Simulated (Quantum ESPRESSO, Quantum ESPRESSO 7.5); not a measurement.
**Al(100), 5 layers: cutoff convergence**

Wanted: the cheapest sound input for Al(100), 5 layers, from a series that sets result against time.

Program: Quantum ESPRESSO 7.5. Level of theory: plane-wave DFT, PBE, PseudoDojo norm-conserving pseudopotentials. Results are calculated unless marked as measured.

### 1. The starting structure

The cell holds 5 atoms: 5 Al. Cell: a = 2.864 Å, b = 2.864 Å, c = 24.100 Å, α = 90.0°, β = 90.0°, γ = 90.0°. It derives from Al. Vacuum lies along c.

### 2. Self-consistent run: ecutwfc 48 Ry, ecutrho 192 Ry

The first run is the reference of the series.

c0.in

```
&control
  prefix = 'c0'
  outdir = './out'
  pseudo_dir = './pseudo'
  calculation = 'scf'
  tprnfor = .true.
/
&system
  ibrav = 0
  nat = 5
  ntyp = 1
  ecutwfc = 48
  ecutrho = 192
  occupations = 'smearing'
  smearing = 'mv'
  degauss = 0.02
  assume_isolated = 'esm'
  esm_bc = 'bc1'
/
&electrons
  conv_thr = 1e-07
  mixing_beta = 0.4
  electron_maxstep = 120
  mixing_mode = 'local-TF'
/
ATOMIC_SPECIES
  Al  26.9815  Al.dojo-sr-pbe-0.4.1-standard.upf
CELL_PARAMETERS angstrom
  2.86378246380552 0.00000000000000 0.00000000000000
  0.00000000000000 2.86378246380552 0.00000000000000
  0.00000000000000 0.00000000000000 24.10000000000000
ATOMIC_POSITIONS crystal
  Al  0.000000000000 0.000000000000 -0.168049792531
  Al  0.500000000000 0.500000000000 -0.084024896266
  Al  0.000000000000 0.000000000000 0.000000000000
  Al  0.500000000000 0.500000000000 0.084024896266
  Al  0.000000000000 0.000000000000 0.168049792531
K_POINTS automatic
  8 8 1 0 0 0
```

Started as:

```console
OMP_NUM_THREADS=1 mpirun -n 4 pw.x -nk 4 -in c0.in > c0.out
```

Log:

```text
Program PWSCF v.7.5 starts
[citation notice left out]

     Parallel version (MPI & OpenMP), running on       4 processor cores
     Number of MPI processes:                 4
     Threads/MPI process:                     1

     MPI processes distributed on     1 nodes
[...]
Current dimensions of program PWSCF are:
     Max number of different atomic species (ntypx) = 10
     Max number of k-points (npk) =  40000
     Max angular momentum in pseudopotentials (lmaxx) =  4
     Message from routine setup:
     using ibrav=0 with symmetry is DISCOURAGED, use correct ibrav instead

     K-points division:     npool     =       4
     Subspace diagonalization in iterative solution of the eigenvalue problem:
     a serial algorithm will be used

     G-vector sticks info
     --------------------
     sticks:   dense  smooth     PW     G-vecs:    dense   smooth      PW
     Sum         437     437    137                59765    59765   10497

     Using Slab Decomposition

     bravais-lattice index     =            0
     lattice parameter (alat)  =       5.4118  a.u.
     unit-cell volume          =    1333.8092 (a.u.)^3
     number of atoms/cell      =            5
     number of atomic types    =            1
     number of electrons       =        15.00
     number of Kohn-Sham states=           12
     kinetic-energy cutoff     =      48.0000  Ry
     charge density cutoff     =     192.0000  Ry
     scf convergence threshold =      1.0E-07
     mixing beta               =       0.4000
     number of iterations used =            8  local-TF  mixing
     Exchange-correlation= PBE
                           (   1   4   3   4   0   0   0)

     Effective Screening Medium Method
     =================================
     Boundary Conditions: Vacuum-Slab-Vacuum
     total charge in unit cell        =   0.0000
     grid points for fit at edges     =        4

     celldm(1)=   5.411765  celldm(2)=   0.000000  celldm(3)=   0.000000
     celldm(4)=   0.000000  celldm(5)=   0.000000  celldm(6)=   0.000000

     crystal axes: (cart. coord. in units of alat)
               a(1) = (   1.000000   0.000000   0.000000 )
               a(2) = (   0.000000   1.000000   0.000000 )
               a(3) = (   0.000000   0.000000   8.415444 )

     reciprocal axes: (cart. coord. in units 2 pi/alat)
               b(1) = (  1.000000  0.000000  0.000000 )
               b(2) = (  0.000000  1.000000  0.000000 )
               b(3) = (  0.000000  0.000000  0.118829 )

     PseudoPot. # 1 for Al read from file:
     ./pseudo/Al.dojo-sr-pbe-0.4.1-standard.upf
     Pseudo is Norm-conserving + core correction, Zval =  3.0
     Generated using ONCVPSP code by D. R. Hamann
     Using radial grid of 1876 points,  6 beta functions with:
                l(1) =   0
                l(2) =   0
                l(3) =   1
                l(4) =   1
                l(5) =   2
                l(6) =   2

     atomic species   valence    mass     pseudopotential
     Al                3.00    26.98150     Al( 1.00)

     16 Sym. Ops., with inversion, found

   Cartesian axes

     site n.     atom                  positions (alat units)
         1        Al     tau(   1) = (   0.0000000   0.0000000  -1.4142136  )
         2        Al     tau(   2) = (   0.5000000   0.5000000  -0.7071068  )
         3        Al     tau(   3) = (   0.0000000   0.0000000   0.0000000  )
         4        Al     tau(   4) = (   0.5000000   0.5000000   0.7071068  )
         5        Al     tau(   5) = (   0.0000000   0.0000000   1.4142136  )

     number of k points=    15  Marzari-Vanderbilt smearing, width (Ry)=  0.0200
                       cart. coord. in units 2pi/alat
        k(    1) = (   0.0000000   0.0000000   0.0000000), wk =   0.0312500
        k(    2) = (   0.0000000   0.1250000   0.0000000), wk =   0.1250000
        k(    3) = (   0.0000000   0.2500000   0.0000000), wk =   0.1250000
        k(    4) = (   0.0000000   0.3750000   0.0000000), wk =   0.1250000
        k(    5) = (   0.0000000  -0.5000000   0.0000000), wk =   0.0625000
        k(    6) = (   0.1250000   0.1250000   0.0000000), wk =   0.1250000
        k(    7) = (   0.1250000   0.2500000   0.0000000), wk =   0.2500000
        k(    8) = (   0.1250000   0.3750000   0.0000000), wk =   0.2500000
        k(    9) = (   0.1250000  -0.5000000   0.0000000), wk =   0.1250000
        k(   10) = (   0.2500000   0.2500000   0.0000000), wk =   0.1250000
[...]
k(   15) = (  -0.5000000  -0.5000000   0.0000000), wk =   0.0312500

     Dense  grid:    59765 G-vectors     FFT dimensions: (  24,  24, 216)

     Estimated max dynamical RAM per process >      77.22 MB

     Estimated total dynamical RAM >     265.11 MB

     Initial potential from superposition of free atoms

     starting charge      14.9878, renormalised to      15.0000

     negative rho (up, down):  2.410E-05 0.000E+00
     Starting wfcs are   20 randomized atomic wfcs

     total cpu time spent up to now is        1.2 secs

     per-process dynamical memory:    43.6 Mb

     Self-consistent Calculation

     iteration #  1     ecut=    48.00 Ry     beta= 0.40
     Davidson diagonalization with overlap
     ethr =  1.00E-02,  avg # of iterations =  5.3

     total cpu time spent up to now is        1.6 secs

     total energy              =     -22.94453946 Ry
     estimated scf accuracy    <       0.19867203 Ry

     iteration #  2     ecut=    48.00 Ry     beta= 0.40
[...]
total energy              =     -23.09649210 Ry
     estimated scf accuracy    <       0.20130928 Ry

     iteration #  3     ecut=    48.00 Ry     beta= 0.40
[...]
total energy              =     -23.07384049 Ry
     estimated scf accuracy    <       0.16852213 Ry

     iteration #  4     ecut=    48.00 Ry     beta= 0.40
[...]
total energy              =     -23.08656915 Ry
     estimated scf accuracy    <       0.01309411 Ry

     iteration #  5     ecut=    48.00 Ry     beta= 0.40
[...]
total energy              =     -23.10276265 Ry
     estimated scf accuracy    <       0.00917333 Ry

     iteration #  6     ecut=    48.00 Ry     beta= 0.40
[...]
total energy              =     -23.10153967 Ry
     estimated scf accuracy    <       0.01071596 Ry

     iteration #  7     ecut=    48.00 Ry     beta= 0.40
[...]
total energy              =     -23.10229364 Ry
     estimated scf accuracy    <       0.00340891 Ry

     iteration #  8     ecut=    48.00 Ry     beta= 0.40
[...]
c_bands:  1 eigenvalues not converged
[...]
total energy              =     -23.10405200 Ry
     estimated scf accuracy    <       0.00155835 Ry

     iteration #  9     ecut=    48.00 Ry     beta= 0.40
[...]
c_bands:  1 eigenvalues not converged
     c_bands:  2 eigenvalues not converged
[...]
negative rho (up, down):  2.170E-03 0.000E+00

[...]
total energy              =     -23.10457132 Ry
     estimated scf accuracy    <       0.00082477 Ry

     iteration # 10     ecut=    48.00 Ry     beta= 0.40
[...]
c_bands:  1 eigenvalues not converged
     c_bands:  1 eigenvalues not converged
[...]
negative rho (up, down):  3.815E-03 0.000E+00

[...]
total energy              =     -23.10380755 Ry
     estimated scf accuracy    <       0.00288366 Ry

     iteration # 11     ecut=    48.00 Ry     beta= 0.40
[...]
c_bands:  3 eigenvalues not converged
     c_bands:  1 eigenvalues not converged
[...]
negative rho (up, down):  1.080E-03 0.000E+00

[...]
total energy              =     -23.10391028 Ry
     estimated scf accuracy    <       0.00034063 Ry

     iteration # 12     ecut=    48.00 Ry     beta= 0.40
[...]
c_bands:  2 eigenvalues not converged
     c_bands:  1 eigenvalues not converged
[...]
negative rho (up, down):  2.026E-04 0.000E+00

[...]
total energy              =     -23.10375633 Ry
     estimated scf accuracy    <       0.00024650 Ry

     iteration # 13     ecut=    48.00 Ry     beta= 0.40
[...]
c_bands:  2 eigenvalues not converged
     c_bands:  2 eigenvalues not converged
[...]
total energy              =     -23.10365297 Ry
     estimated scf accuracy    <       0.00008167 Ry

     iteration # 14     ecut=    48.00 Ry     beta= 0.40
[...]
c_bands:  1 eigenvalues not converged
     c_bands:  1 eigenvalues not converged
[...]
total energy              =     -23.10373738 Ry
     estimated scf accuracy    <       0.00001077 Ry

[...]
iteration # 23     ecut=    48.00 Ry     beta= 0.40
[...]
negative rho (up, down):  3.163E-07 0.000E+00

[...]
total energy              =     -23.10372903 Ry
     estimated scf accuracy    <       0.00000044 Ry

     iteration # 24     ecut=    48.00 Ry     beta= 0.40
[...]
total energy              =     -23.10373033 Ry
     estimated scf accuracy    <       0.00000048 Ry

     iteration # 25     ecut=    48.00 Ry     beta= 0.40
[...]
total energy              =     -23.10373203 Ry
     estimated scf accuracy    <       0.00000041 Ry

     iteration # 26     ecut=    48.00 Ry     beta= 0.40
[...]
total energy              =     -23.10373116 Ry
     estimated scf accuracy    <       0.00000024 Ry

     iteration # 27     ecut=    48.00 Ry     beta= 0.40
[...]
total energy              =     -23.10372974 Ry
     estimated scf accuracy    <       0.00000016 Ry

     iteration # 28     ecut=    48.00 Ry     beta= 0.40
[...]
total energy              =     -23.10373126 Ry
     estimated scf accuracy    <       0.00000043 Ry

     iteration # 29     ecut=    48.00 Ry     beta= 0.40
[...]
negative rho (up, down):  4.096E-07 0.000E+00

[...]
total energy              =     -23.10372819 Ry
     estimated scf accuracy    <       0.00000027 Ry

     iteration # 30     ecut=    48.00 Ry     beta= 0.40
[...]
End of self-consistent calculation

          k = 0.0000 0.0000 0.0000 (  7465 PWs)   bands (ev):

   -15.0390 -14.1315 -12.6298 -10.6743  -8.2214  -6.3617  -3.2625  -1.2035
    -0.3446   0.6687   0.7424   1.5761

          k = 0.0000 0.1250 0.0000 (  7456 PWs)   bands (ev):

   -14.7578 -13.8518 -12.3525 -10.3996  -7.9486  -6.1006  -3.0208  -1.8860
    -1.1608  -0.8513  -0.0581   0.3185

          k = 0.0000 0.2500 0.0000 (  7454 PWs)   bands (ev):

   -13.9174 -13.0161 -11.5237  -9.5791  -7.1380  -5.3267  -5.2514  -4.3864
    -2.9799  -2.1404  -1.0889  -0.0760

          k = 0.0000 0.3750 0.0000 (  7436 PWs)   bands (ev):

   -12.5275 -11.6339 -10.1537  -8.2247  -8.1673  -7.2933  -5.9761  -5.6523
    -4.2270  -3.7124  -1.5981  -0.6675

          k = 0.0000-0.5000 0.0000 (  7444 PWs)   bands (ev):

   -10.6219 -10.5866  -9.7916  -9.6451  -8.2625  -8.2455  -6.5074  -6.1771
    -4.2518  -3.5098  -2.5288  -1.6740

          k = 0.1250 0.1250 0.0000 (  7451 PWs)   bands (ev):

   -14.4771 -13.5727 -12.0757 -10.1255  -7.6764  -5.8396  -2.7640  -2.2127
    -1.3805  -0.7149  -0.6982   0.0138

[...]
the Fermi energy is    -4.2012 ev

!    total energy              =     -23.10372815 Ry
     estimated scf accuracy    <       0.00000004 Ry
     smearing contrib. (-TS)   =      -0.00226708 Ry
     internal energy E=F+TS    =     -23.10146107 Ry

     The total energy is F=E-TS. E is the sum of the following terms:
     one-electron contribution =     630.77580001 Ry
     hartree contribution      =    -314.74987774 Ry
     xc contribution           =     -10.59886527 Ry
     ewald contribution        =    -328.52851808 Ry

     convergence has been achieved in  30 iterations

     Forces acting on atoms (cartesian axes, Ry/au):

     atom    1 type  1   force =     0.00000000    0.00000000    0.00009385
     atom    2 type  1   force =     0.00000000    0.00000000    0.00069730
     atom    3 type  1   force =     0.00000000    0.00000000    0.00000000
     atom    4 type  1   force =     0.00000000    0.00000000   -0.00069730
     atom    5 type  1   force =     0.00000000    0.00000000   -0.00009385

     Total force =     0.000995     Total SCF correction =     0.000161
     SCF correction compared to forces is large: reduce conv_thr to get better values

[...]
=------------------------------------------------------------------------------=
   JOB DONE.
=------------------------------------------------------------------------------=
[...]
```

Run time: 13 s. Hardware: 4 MPI ranks of AMD EPYC 9R45, shared host; peak memory 0.39 GiB; 52 s of CPU time.

Read from the output:

| Quantity | Value |
| --- | --- |
| free energy | -314.3422 eV |
| Fermi energy | -4.201 eV |
| vacuum line at the lower end of the cell, over the Fermi level | 4.201 eV |
| vacuum line at the upper end of the cell, over the Fermi level | 4.201 eV |

The potential energy, planar mean oscillates, so the rows of the table below give means over windows of 2.01 Å about each position, cut where the curve ends. Its maxima inside the range that stand out by 2 % of the span (Å: eV): -3.0: -2.08, -1.0: -2.07, 1.0: -2.07, 3.0: -2.08. Its minima: -4.0: -12.3, -2.0: -12.5, 0.0: -12.4, 2.0: -12.5, 4.0: -12.3.

Electrostatic potential energy of an electron; zero at the Fermi level. Table of potential energy, planar mean by z; means over each step:

```csv
z (Å),"potential energy, planar mean (eV)"
-11.05,4.20
-9.04,4.20
-7.03,4.13
-5.02,-2.03
-3.01,-6.87
-1.00,-6.88
1.01,-6.88
3.02,-6.87
5.03,-1.87
7.04,4.14
9.05,4.20
11.06,4.20
```

The program's own clock; routines nest. Time by routine:

```csv
routine,wall time (s),calls
PWSCF,12.54,1
electrons,11.21,1
c_bands,6.9,30
cegterg,4.84,120
h_psi,4.62,803
fftw,3.68,10042
vloc_psi,3.5,803
mix_rho,2.7,30
ffts,1.29,2655
init_run,1.2,1
sum_band,0.83,30
hinit0,0.69,1
fft,0.61,320
v_of_rho,0.59,31
```

The vacuum levels are read from the outermost 0.7 Å of the cell on either side.

The run needed 30 iterations to bring the estimated error under 1e-07 Ry; the largest force on any atom, held or free, is 0.02 eV/Å.

Inside the slab this potential holds the local part of the pseudopotentials, which can be repulsive at the nuclei; only its value in the vacuum has a meaning of its own.

### 3. Self-consistent run: ecutwfc 40 Ry, ecutrho 160 Ry

c1.in, as its differences from the input of step 2:

```diff
@@ -1,3 +1,3 @@
 &control
-  prefix = 'c0'
+  prefix = 'c1'
   outdir = './out'
@@ -11,4 +11,4 @@
   ntyp = 1
-  ecutwfc = 48
-  ecutrho = 192
+  ecutwfc = 40
+  ecutrho = 160
   occupations = 'smearing'
```

Started as:

```console
OMP_NUM_THREADS=1 mpirun -n 4 pw.x -nk 4 -in c1.in > c1.out
```

Log:

```text
[banner, memory and clock lines left out]
Program PWSCF v.7.5 starts
[...]
Message from routine setup:
[...]
number of electrons       =        15.00
     number of Kohn-Sham states=           12
     kinetic-energy cutoff     =      40.0000  Ry
     charge density cutoff     =     160.0000  Ry
[...]
number of k points=    15  Marzari-Vanderbilt smearing, width (Ry)=  0.0200
[...]
Dense  grid:    45579 G-vectors     FFT dimensions: (  24,  24, 192)
[...]
negative rho (up, down):  1.581E-05 0.000E+00
     Starting wfcs are   20 randomized atomic wfcs
[...]
estimated scf accuracy    <       0.20764219 Ry
[...]
estimated scf accuracy    <       0.19635733 Ry
[...]
estimated scf accuracy    <       0.12706465 Ry
[...]
estimated scf accuracy    <       0.01052854 Ry
[...]
estimated scf accuracy    <       0.00643030 Ry
[...]
estimated scf accuracy    <       0.00671427 Ry
[...]
estimated scf accuracy    <       0.00232015 Ry
[...]
negative rho (up, down):  4.727E-03 0.000E+00
[...]
estimated scf accuracy    <       0.00289109 Ry
[...]
negative rho (up, down):  2.268E-03 0.000E+00
[...]
estimated scf accuracy    <       0.00281109 Ry
[...]
negative rho (up, down):  2.546E-03 0.000E+00
[...]
estimated scf accuracy    <       0.00037230 Ry
[...]
negative rho (up, down):  9.451E-04 0.000E+00
[...]
estimated scf accuracy    <       0.00010491 Ry
[...]
negative rho (up, down):  1.302E-05 0.000E+00
[...]
estimated scf accuracy    <       0.00009305 Ry
[...]
estimated scf accuracy    <       0.00000962 Ry
[...]
estimated scf accuracy    <       0.00000787 Ry
[...]
estimated scf accuracy    <       0.00000643 Ry
[...]
negative rho (up, down):  2.991E-06 0.000E+00
[...]
estimated scf accuracy    <       0.00000496 Ry
[...]
estimated scf accuracy    <       0.00000076 Ry
[...]
the Fermi energy is    -4.1999 ev
!    total energy              =     -23.10368053 Ry
     estimated scf accuracy    <       0.00000006 Ry
     smearing contrib. (-TS)   =      -0.00226624 Ry
     internal energy E=F+TS    =     -23.10141429 Ry
[...]
one-electron contribution =     630.77856890 Ry
     hartree contribution      =    -314.75264177 Ry
     xc contribution           =     -10.59882334 Ry
     ewald contribution        =    -328.52851807 Ry
     convergence has been achieved in  18 iterations
[...]
Total force =     0.001010     Total SCF correction =     0.000121
[...]
```

Wall time 7.7 s (4 MPI ranks); peak memory 0.34 GiB; 30 s of CPU time.

This step gave:

```
free energy                                                    : -314.3416 eV
Fermi energy                                                   : -4.200 eV
vacuum line at the lower end of the cell, over the Fermi level : 4.200 eV
vacuum line at the upper end of the cell, over the Fermi level : 4.200 eV
```

The program's own clock; routines nest. Time by routine:

```csv
routine,wall time (s),calls
PWSCF,7.05,1
electrons,5.65,1
c_bands,3.92,18
h_psi,2.88,629
cegterg,2.8,72
fftw,2.35,6944
vloc_psi,2.29,629
init_run,1.28,1
mix_rho,0.96,18
hinit0,0.75,1
fft,0.58,200
wfcinit,0.48,1
ffts,0.47,1143
sum_band,0.39,18
```

Counted from each run's own zero (the Fermi level), the vacuum level differs from the first run's by -1 meV.

(Part 1 of 2 ends here.)

[Logs are printed without paths, hosts, clocks, repeated set-up lines and the standing remarks that a program may print on its own settings, such as how far it seeks lower states.]

[Hosts, paths, dates, database ids (printed as entryN), source tags and the programs' standing remarks are cut or masked in the printed files.]

[Maps of the electrostatic potential energy from the unnamed code leave out the sawtooth potential of an applied field or a dipole correction, so their vacuum need not be flat; planar profiles and work functions include it.]
